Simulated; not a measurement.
Computed results, one entry a study.

## Al wire along [100], 12 atoms a period: bands along the axis

The cell holds 12 atoms: 12 Al. Cell: a = 12.860 Å, b = 12.860 Å, c = 3.708 Å, α = 90.0°, β = 90.0°, γ = 90.0°. Vacuum lies along a and b. The structure's axis is c.

```xyz
12
Lattice="12.8600 0.0000 0.0000 0.0000 12.8600 0.0000 0.0000 0.0000 3.7082" Properties=species:S:1:pos:R:3
Al    3.3707    7.4448    0.0000
Al    5.4250    5.4250    0.0000
Al    5.4152    9.4893    0.0000
Al    7.4448    3.3707    0.0000
Al    7.4350    7.4350    0.0000
Al    9.4893    5.4152    0.0000
Al    3.3707    5.4152    1.8541
Al    5.4152    3.3707    1.8541
Al    5.4250    7.4350    1.8541
Al    7.4350    5.4250    1.8541
Al    7.4448    9.4893    1.8541
Al    9.4893    7.4448    1.8541
```

```yaml
method: DFT PBE, plane waves, PAW; relaxation of a wire's period; PAW set soft_1 (and 1 further level or step)
program: unnamed code
settings_of_one_run: cutoff 420 eV, 1×1×20 k-mesh, Fermi-Dirac occupations, smearing width 0.05 eV, PAW set soft 1
cost: 2 runs, 71 s in all on 4 threads of Intel Xeon Platinum 8259CL at 2.50GHz (Skylake/Cascade Lake), shared host (the runs of this entry)
notes: Values taken over the cell’s volume include its vacuum.
cell_length_pbe: 3.708 Å
ballistic_conductance_by_band_crossings_a_lower_bound_pbe: 8 G₀
```

Under PBE the cell's length is 3.71 Å, and the bands cross the Fermi level 8 times between Γ and Z, which gives a perfect wire at least 8 G₀ (opposite crossings within one step of the path cancel in such a count).

[Logs are printed without paths, hosts, clocks, repeated set-up lines and the standing remarks that a program may print on its own settings, such as how far it seeks lower states.]

[Hosts, paths, dates, database ids (printed as entryN), source tags and the programs' standing remarks are cut or masked in the printed files.]
